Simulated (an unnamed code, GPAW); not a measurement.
# Work function of 1T-ZrSe2 monolayer at several levels

Wanted: work functions and dipole of 1T-ZrSe2 monolayer, with the cost of each level. Where a layer proves gapped, the work function hangs on where the smearing puts the Fermi level, and the band edges take its place.

Program: GPAW 26.7.0 and the unnamed code. Level of theory: unnamed-code plane waves; layer without images along its normal, relaxation of atoms and in-plane cell, in the first sound run; inputs show where later runs differ. Results are calculated unless marked as measured.

### 1. The starting structure

The cell holds 3 atoms: 2 Se and 1 Zr. Its edges and angles: a = 3.800 Å, b = 3.800 Å, c = 21.463 Å, α = 90.0°, β = 90.0°, γ = 120.0°. Vacuum lies along c.

### 2. Relaxing the atoms

The atoms are relaxed first, since the surface dipole, and with it the work function, follows the positions of the outer layers.

input.yaml

```yaml
crystal:
  lattice:
    - [3.8, 0.0, 0.0]
    - [-1.9, 3.2908965344, 0.0]
    - [0.0, 0.0, 21.4633461679]
  atoms:
    - { symbol: Se, position: [0.6666666667, 0.3333333333, 0.4193195194] }
    - { symbol: Zr, position: [0.0, 0.0, 0.5] }
    - { symbol: Se, position: [0.3333333333, 0.6666666667, 0.5806804806] }
  periodic: [true, true, false]
kpoints:
  mp_grid: { grid: [9, 9, 1] }
hamiltonian:
  xc: pbe
scf:
  occupations: { method: fermi_dirac, width: 0.05 }
relax:
  f_tol: 0.01
  max_steps: 90
  cell: {}
```

Launch:

```sh
$ dft run input.yaml --threads 4 --pin off --max-ram 8192MiB --backend cpu --events-out ev --progress --plain --runs-dir out
```

Numbers of over 12 decimals in the logs are rounded to 6 here.

What it wrote:

```text
Warning: crystal.periodic: the lattice vector that does not repeat stood 0.000° off the slab's normal, 21.463 Å along it as the deck builds it. The run solves the slab on a vector along the normal, 30.727 Å long, with every atom where it was (on the deck's vector they left 18.00 Å outside them, and the widest stretch free of ions among them is 1.73 Å). A fractional position that the run reports is one of the run's ce [...]
crystal.periodic: the lattice vector that does not repeat stood 0.000° off the slab's normal, 21.463 Å along it as the deck builds it. The run solves the slab on a vector along the normal, 30.727 Å long, with every atom where it was (on the deck's vector they left 18.00 Å outside them, and the widest stretch free of ions among them is 1.73 Å). A fractional position that the run reports is one of the run's cell, which [...]
Engine: dft, x86_64-unknown-linux-gnu
Pseudopotentials: kind: paw
Pseudopotential: Se, paw, valence charge 16, recommended cutoff 420 eV (normal), Se.paw
Pseudopotential: Zr, paw, valence charge 12, recommended cutoff 420 eV (normal), Zr.paw
Functional definition: PBE
  parameter kappa = 0.804
  parameter beta = 0.066725
  exchange = pbe_x(kappa = kappa, mu = beta*pi^2/3)
  correlation = pbe_c(beta = beta)
Crystal: 3 atoms, lattice volume = 384.250 Å³
Basis set: ecut = 420 eV, 7519 PW (Γ), exchange–correlation on 54×54×432 points (8 copies of the dense FFT grid, shifted against one another)
Bands: 27, of which v1, the nominal top of the filled ones, is band 22 counted from 1 (21 counted from 0)
Symmetry: 12 space group operations
Space group: P-3m1 (ITA 164), of the structure as read, at distance tolerance 7.3e-5 Å
k-points: 12 of 81
Non-local potential: Se, projectors of the file, l = 0: 2, l = 1: 2, l = 2: 3, l = 3: 1
Non-local potential: Zr, projectors of the file, l = 0: 3, l = 1: 2, l = 2: 2, l = 3: 2
PAW form: soft (Blöchl's): semilocal exchange-correlation on the pseudo side does not see the compensation charge
PAW one-centre angular grid: Se, 590 points (default); XC on 64 Gauss nodes
PAW one-centre angular grid: Zr, 590 points (default); XC on 64 Gauss nodes
Initial density: superposition of atomic densities (neutral atoms: chi_scale 0, normalization atom), corrected by the library's trained network
Initial wavefunctions: pseudopotential atomic-orbital guess
Functional: x = pbe(κ = 0.804, μ = 0.219515), c = pbe(β = 0.066725)
SCF iter   1: F=—  HF=-15125.857515 eV  |F-HF|=—  |Δ(HF+E_count)|=         —  Δρ=6.11e-4  dr2=2.65e-3  ethr=1.77e-3  ⟨swp⟩=11.0  Hψ=1780  notcnv=0
preconditioner: auto → LDOS  [insulator: Δε(μ)=0.173 eV  Ē_g=7.345 eV  σ=0.050 eV  W_gap=0.66  n_scr=18 (ndim 8)  ℏωp=7.6 eV  f_vac=0.769  D(μ)=0.42/eV (n_scr^D=4)  ε∞_Penn≈2.1  β→1.0]
SCF iter   2: F=—  HF=-15125.855213 eV  |F-HF|=—  |Δ(HF+E_count)|=   2.30e-3  Δρ=5.88e-4  dr2=9.05e-3  ethr=6.02e-6  ⟨swp⟩=4.0  Hψ=990  notcnv=0  defer=1
SCF iter   3: F=—  HF=-15125.853925 eV  |F-HF|=—  |Δ(HF+E_count)|=   1.29e-3  Δρ=3.26e-4  dr2=1.55e-3  ethr=6.02e-6  ⟨swp⟩=3.3  Hψ=644  notcnv=0  defer=1
SCF iter   4: F=—  HF=-15125.853725 eV  |F-HF|=—  |Δ(HF+E_count)|=   2.00e-4  Δρ=4.87e-5  dr2=3.60e-5  ethr=3.52e-6  ⟨swp⟩=1.9  Hψ=390  notcnv=0  defer=1
SCF iter   5: F=—  HF=-15125.853797 eV  |F-HF|=—  |Δ(HF+E_count)|=   7.17e-5  Δρ=1.97e-5  dr2=4.05e-6  ethr=8.18e-8  ⟨swp⟩=3.9  Hψ=724  notcnv=0  defer=1
SCF iter   6: F=-15125.853797 eV  HF=-15125.853797 eV  |F-HF|=7.46e-8  |Δ(HF+E_count)|=   1.59e-7  Δρ=2.25e-6  dr2=1.48e-8  ethr=2.27e-10  ⟨swp⟩=6.1  Hψ=1652  notcnv=0
SCF 1 converged in 6 iterations: F = -15125.853797 eV  dr2 = 1.48e-8
  greatest PAW one-centre occupation: 1.000 electrons in one spin orbital (limit 2), on the Se atom at site 2 (counted from 0), in its partial waves of l = 2
relax step   1: F+E_penalty+E_count = -15125.85379714 eV  Δ(F+E_penalty+E_count) = +0.000e0 eV  max|allowed force component| = 1.332e0 eV/Å  Δτ_max = 0.0000 Å  P = -2.631 N/m  Ω = 384.250 Å³  fix = [c, alpha, beta]  reactions: c -0.000 N/m  (6 SCF iters, dr2 threshold 1.00e-7 eV, accepted)
Crystal: 3 atoms, lattice volume = 382.177 Å³
Basis set: ecut = 420 eV, 7483 PW (Γ), exchange–correlation on 54×54×432 points (8 copies of the dense FFT grid, shifted against one another)
Initial density: handed on by an earlier stage of this run
Initial wavefunctions: those handed on with the density
iter 1 solved again at ethr=5.62e-4 eV; its pass at ethr=3.10e-3 eV (dr2=2.47e-1 eV) is discarded
SCF iter   1: F=—  HF=-15126.081152 eV  |F-HF|=—  |Δ(HF+E_count)|=         —  Δρ=4.25e-3  dr2=2.49e-1  ethr=5.62e-4  ⟨swp⟩=2.0  Hψ=1881  notcnv=0
preconditioner: auto → Resta (q_TF=auto, 1.903 Å⁻¹)  ε∞=2.0  [insulator: Δε(μ)=0.484 eV  Ē_g=7.756 eV  σ=0.050 eV  W_gap=0.98  n_scr=18 (ndim 8)  ℏωp=7.6 eV  f_vac=0.782  D(μ)=0.03/eV (n_scr^D=0)  ε∞_Penn≈2.0  vacuum switching on, ρ_ref=4.4e-3 e/Å³]
SCF iter   2: F=—  HF=-15126.054961 eV  |F-HF|=—  |Δ(HF+E_count)|=   2.62e-2  Δρ=3.14e-3  dr2=1.01e-1  ethr=5.62e-4  ⟨swp⟩=3.5  Hψ=573  notcnv=0
SCF iter   3: F=—  HF=-15126.036820 eV  |F-HF|=—  |Δ(HF+E_count)|=   1.81e-2  Δρ=1.12e-3  dr2=5.29e-3  ethr=2.29e-4  ⟨swp⟩=3.0  Hψ=590  notcnv=0
SCF iter   4: F=—  HF=-15126.035849 eV  |F-HF|=—  |Δ(HF+E_count)|=   9.70e-4  Δρ=3.08e-4  dr2=6.31e-4  ethr=1.20e-5  ⟨swp⟩=3.2  Hψ=516  notcnv=0
SCF iter   5: F=—  HF=-15126.035764 eV  |F-HF|=—  |Δ(HF+E_count)|=   8.57e-5  Δρ=7.77e-5  dr2=2.63e-5  ethr=1.43e-6  ⟨swp⟩=3.2  Hψ=594  notcnv=0
SCF iter   6: F=—  HF=-15126.035860 eV  |F-HF|=—  |Δ(HF+E_count)|=   9.62e-5  Δρ=2.22e-5  dr2=1.95e-6  ethr=5.97e-8  ⟨swp⟩=3.1  Hψ=591  notcnv=0
SCF iter   7: F=—  HF=-15126.035861 eV  |F-HF|=—  |Δ(HF+E_count)|=   1.09e-6  Δρ=5.95e-6  dr2=3.28e-7  ethr=6.82e-10  ⟨swp⟩=7.4  Hψ=1514  notcnv=0
SCF iter   8: F=-15126.035861 eV  HF=-15126.035861 eV  |F-HF|=2.82e-8  |Δ(HF+E_count)|=   1.11e-7  Δρ=1.53e-6  dr2=6.69e-9  ethr=6.82e-10  ⟨swp⟩=5.0  Hψ=1067  notcnv=0
SCF 2 converged in 8 iterations: F = -15126.035861 eV  dr2 = 6.69e-9
relax step   2: F+E_penalty+E_count = -15126.03586108 eV  Δ(F+E_penalty+E_count) = -1.821e-1 eV  max|allowed force component| = 4.984e-1 eV/Å  Δτ_max = 0.1949 Å  P = +1.352 N/m  Ω = 382.177 Å³  energy of the carried Pulay correction = +3.500e-5 eV  fix = [c, alpha, beta]  reactions: c +0.000 N/m  (8 SCF iters, dr2 threshold 3.00e-7 eV, accepted)
Crystal: 3 atoms, lattice volume = 384.565 Å³
Basis set: ecut = 420 eV, 7543 PW (Γ), exchange–correlation on 54×54×432 points (8 copies of the dense FFT grid, shifted against one another)
iter 1 solved again at ethr=6.22e-5 eV; its pass at ethr=3.10e-3 eV (dr2=2.73e-2 eV) is discarded
SCF iter   1: F=—  HF=-15126.064809 eV  |F-HF|=—  |Δ(HF+E_count)|=         —  Δρ=1.26e-3  dr2=2.48e-2  ethr=6.22e-5  ⟨swp⟩=2.0  Hψ=1696  notcnv=0
preconditioner: auto → Resta (q_TF=auto, 1.901 Å⁻¹)  ε∞=2.0  [insulator: Δε(μ)=0.567 eV  Ē_g=7.764 eV  σ=0.050 eV  W_gap=0.99  n_scr=18 (ndim 8)  ℏωp=7.6 eV  f_vac=0.777  D(μ)=0.01/eV (n_scr^D=0)  ε∞_Penn≈2.0  vacuum switching on, ρ_ref=4.4e-3 e/Å³]
SCF iter   2: F=—  HF=-15126.062525 eV  |F-HF|=—  |Δ(HF+E_count)|=   2.28e-3  Δρ=1.04e-3  dr2=1.25e-2  ethr=5.64e-5  ⟨swp⟩=3.0  Hψ=592  notcnv=0
SCF iter   3: F=—  HF=-15126.060430 eV  |F-HF|=—  |Δ(HF+E_count)|=   2.10e-3  Δρ=2.97e-4  dr2=3.80e-4  ethr=2.85e-5  ⟨swp⟩=2.3  Hψ=479  notcnv=0
SCF iter   4: F=—  HF=-15126.060344 eV  |F-HF|=—  |Δ(HF+E_count)|=   8.54e-5  Δρ=9.94e-5  dr2=7.94e-5  ethr=8.63e-7  ⟨swp⟩=3.7  Hψ=575  notcnv=0
SCF iter   5: F=—  HF=-15126.060427 eV  |F-HF|=—  |Δ(HF+E_count)|=   8.33e-5  Δρ=2.29e-5  dr2=2.39e-6  ethr=1.80e-7  ⟨swp⟩=3.0  Hψ=545  notcnv=0
SCF iter   6: F=-15126.060429 eV  HF=-15126.060428 eV  |F-HF|=2.21e-7  |Δ(HF+E_count)|=   8.52e-7  Δρ=7.77e-6  dr2=2.04e-7  ethr=6.82e-10  ⟨swp⟩=7.1  Hψ=1542  notcnv=0
SCF 3 converged in 6 iterations: F = -15126.060429 eV  dr2 = 2.04e-7
relax step   3: F+E_penalty+E_count = -15126.06042852 eV  Δ(F+E_penalty+E_count) = -2.457e-2 eV  max|allowed force component| = 5.043e-2 eV/Å  Δτ_max = 0.0494 Å  P = -0.147 N/m  Ω = 384.565 Å³  energy of the carried Pulay correction = -5.311e-6 eV  fix = [c, alpha, beta]  reactions: c -0.000 N/m  (6 SCF iters, dr2 threshold 3.00e-7 eV, accepted)
[...]
relax step   4: F+E_penalty+E_count = -15126.06070902 eV  Δ(F+E_penalty+E_count) = -2.805e-4 eV  max|allowed force component| = 1.621e-3 eV/Å  Δτ_max = 0.0044 Å  P = -0.012 N/m  Ω = 384.275 Å³  energy of the carried Pulay correction = -4.255e-7 eV  fix = [c, alpha, beta]  reactions: c -0.000 N/m  (5 SCF iters, dr2 threshold 1.59e-7 eV, accepted)
Initial wavefunctions: pseudopotential atomic-orbital guess (no wavefunctions were taken with the density)
iter 1 solved again at ethr=8.96e-7 eV; its pass at ethr=3.10e-3 eV (dr2=3.94e-4 eV) is discarded
SCF iter   1: F=—  HF=-15126.060611 eV  |F-HF|=—  |Δ(HF+E_count)|=         —  Δρ=1.88e-6  dr2=1.33e-8  ethr=8.96e-7  ⟨swp⟩=5.4  Hψ=2902  notcnv=0
eigensolver tolerance schedule: the retry pair's looser diagonalisation over-reported the residual by 29726.41 of it (diagonalisation noise at an unbounded share of the residual, at the tolerance the schedule requests for it); recorded, not acted on — ethr = c·dr2/N_el stays at c = 1.0e-1
preconditioner: auto → Resta (q_TF=auto, 1.901 Å⁻¹)  ε∞=2.0  [insulator: Δε(μ)=0.527 eV  Ē_g=7.735 eV  σ=0.050 eV  W_gap=0.99  n_scr=18 (ndim 8)  ℏωp=7.6 eV  f_vac=0.777  D(μ)=0.02/eV (n_scr^D=0)  ε∞_Penn≈2.0  vacuum switching on, ρ_ref=4.3e-3 e/Å³]
SCF iter   2: F=—  HF=-15126.060710 eV  |F-HF|=—  |Δ(HF+E_count)|=   9.88e-5  Δρ=1.77e-6  dr2=1.25e-8  ethr=3.01e-11  ⟨swp⟩=6.2  Hψ=1191  notcnv=0
SCF iter   3: F=—  HF=-15126.060710 eV  |F-HF|=—  |Δ(HF+E_count)|=   5.40e-9  Δρ=8.46e-7  dr2=5.60e-9  ethr=2.83e-11  ⟨swp⟩=2.2  Hψ=469  notcnv=0
SCF iter   4: F=—  HF=-15126.060710 eV  |F-HF|=—  |Δ(HF+E_count)|=   4.95e-9  Δρ=4.57e-7  dr2=1.83e-9  ethr=1.27e-11  ⟨swp⟩=3.2  Hψ=554  notcnv=0
SCF iter   5: F=—  HF=-15126.060710 eV  |F-HF|=—  |Δ(HF+E_count)|=  7.64e-10  Δρ=2.33e-7  dr2=2.94e-10  ethr=4.16e-12  ⟨swp⟩=2.6  Hψ=460  notcnv=0
SCF iter   6: F=-15126.060710 eV  HF=-15126.060710 eV  |F-HF|=1.86e-10  |Δ(HF+E_count)|=  2.69e-10  Δρ=4.56e-8  dr2=1.33e-11  ethr=1.00e-12  ⟨swp⟩=7.2  Hψ=2062  notcnv=0
SCF 5 converged in 6 iterations: F = -15126.060710 eV  dr2 = 1.33e-11
relax step   5: F+E_penalty+E_count = -15126.06070954 eV  Δ(F+E_penalty+E_count) = -5.195e-7 eV  max|allowed force component| = 1.616e-3 eV/Å  Δτ_max = 0.0000 Å  P = -0.010 N/m  Ω = 384.275 Å³  fix = [c, alpha, beta]  reactions: c -0.000 N/m  stress off target by 1.04e-2 N/m on what of the cell is left free  SCF on the basis re-selected at this cell (its energy is not comparable with the rows above)  (6 SCF iters)
basis re-selected at this cell: Δ(F+E_penalty+E_count) = -5.195e-7 eV, ΔP = +0.001 N/m vs the last step (what re-selecting the basis moved, of the pressure what is left beyond the Pulay correction that the steps carried, after the strain that the cell walked since its last selection, with what the two solves' SCF thresholds leave and, on support functions, any second-order correction that the steps lacked; it is no m [...]
SCF converged after 6 iterations
Free energy (F): -15126.060710 eV
Harris-Foulkes:  -15126.060710 eV  (|F-HF|=1.86e-10)
Internal energy: -15126.060425 eV  (E = F + TS)
E sigma→0 (E₀):  -15126.060567 eV
Entropy (-TS):   -0.000285 eV (-0.095 meV/atom)
Fermi energy:    -5.391034 eV
--- Per-component energies (eV) ---
  E_band       = -1523.577654
  E_kinetic    = 569.042489
  E_local      = -90131.862672  (includes V_loc(G=0)·N_el)
  E_nonlocal   = -1114.125042
  E_hartree    = 44590.803251
  E_xc         = -370.641178
  E_vxc        = -387.871634  (∫ρ·V_xc dr)
  E_paw        = -6775.277049  (= ΣΔE_a)
  E_vpaw       = 359.633263  (= ΣTr[D̂ρ^β])
  E_aug_tail   = -0.001171  (compensation charges beyond the density's cutoff)
  E_ewald      = 38106.000947
  E_smearing   = -0.000285  (= −TS)
  E_closure    = 0.000000  (closes the sum)
  Σ components = -15126.060710   (vs F -15126.060710, Δ=0.00e0)
--- Forces (eV/Å), atoms counted from 1 ---
  atom   1  Se     0.00000000     0.00000000     0.00161597
  atom   2  Zr     0.00000000    -0.00000000     0.00000000
  atom   3  Se     0.00000000    -0.00000000    -0.00161597
  max |Σ_I F_I| component: 9.25e-18 eV/Å
--- 2D stress c σ (N/m, compression-positive) ---
       -0.010355       0.000000      -0.000000
       -0.000000      -0.010355      -0.000000
       -0.000000      -0.000000      -0.000000
  P = ½ c Tr σ = -0.0104 N/m
--- Relaxed structure (4 steps of the walk, 4 accepted, 1 SCFs on fresh bases) ---
  F+E_penalty+E_count = -15126.06070954 eV   max|allowed force component| = 1.616e-3 eV/Å   (the final SCF, on the basis selected at the relaxed cell)
  cell:  # Å, volume = 384.2751 Å³
    - [3.800125, 0.0, 0]
    - [-1.900062, 3.291005, 0]
    - [0, 0, 30.726692]
  atoms:
    - { symbol: Se, position: [0.666667, 0.333333, 0.297786] }
    - { symbol: Zr, position: [0, 0, 0.349262] }
    - { symbol: Se, position: [0.333333, 0.666667, 0.400739] }
```

Run time: 5.5 s. Hardware: 4 threads of AMD EPYC 9R14 (Zen 4), shared host; peak memory 0.84 GiB.

Step by step:

```
step  energy less that of the first step (eV)  largest force component (eV/Å)  volume (Å³)
   1                                   0.0000                          1.3322       384.25
   2                                  -0.1821                          0.4984       382.18
   3                                  -0.2066                          0.0504       384.57
   4                                  -0.2069                          0.0016       384.28
  5*                                  -0.2069                          0.0016       384.28
```

Relaxation steps marked * repeat the geometry before them on a plane-wave basis chosen anew for their cell, so energy and pressure can jump there.

The run keeps the 12 symmetry operations that it works with, so distortions that break them were not tested.

```
cell as run  before  after  change
      a (Å)   3.800  3.800  +0.0 %
      b (Å)   3.800  3.800  +0.0 %
```

The atoms that moved most (Å, along periodic axes as changes of fractional coordinates times the final cell, across vacuum about the mean position):

```
atom     dx     dy      dz  length
 Se1  0.000  0.000   0.150   0.150
 Se3  0.000  0.000  -0.150   0.150
```

The relaxed structure:

```xyz
3
Lattice="3.8001 0.0000 0.0000 -1.9001 3.2910 0.0000 0.0000 0.0000 30.7267" Properties=species:S:1:pos:R:3
Se    1.9001    1.0970    9.1500
Zr    0.0000    0.0000   10.7317
Se    0.0000    2.1940   12.3134
```

This step gave:

```
free energy         : -15126.0607 eV
gap by band count   : 0.5271 eV
symmetry operations : 12
```

The relaxation lowered the energy of the cell by 0.207 eV.

(Continued in part 2 of 4.)

[Logs are printed without paths, hosts, clocks, repeated set-up lines and the standing remarks that a program may print on its own settings, such as how far it seeks lower states.]

[Hosts, paths, dates, database ids (printed as entryN), source tags and the programs' standing remarks are cut or masked in the printed files.]
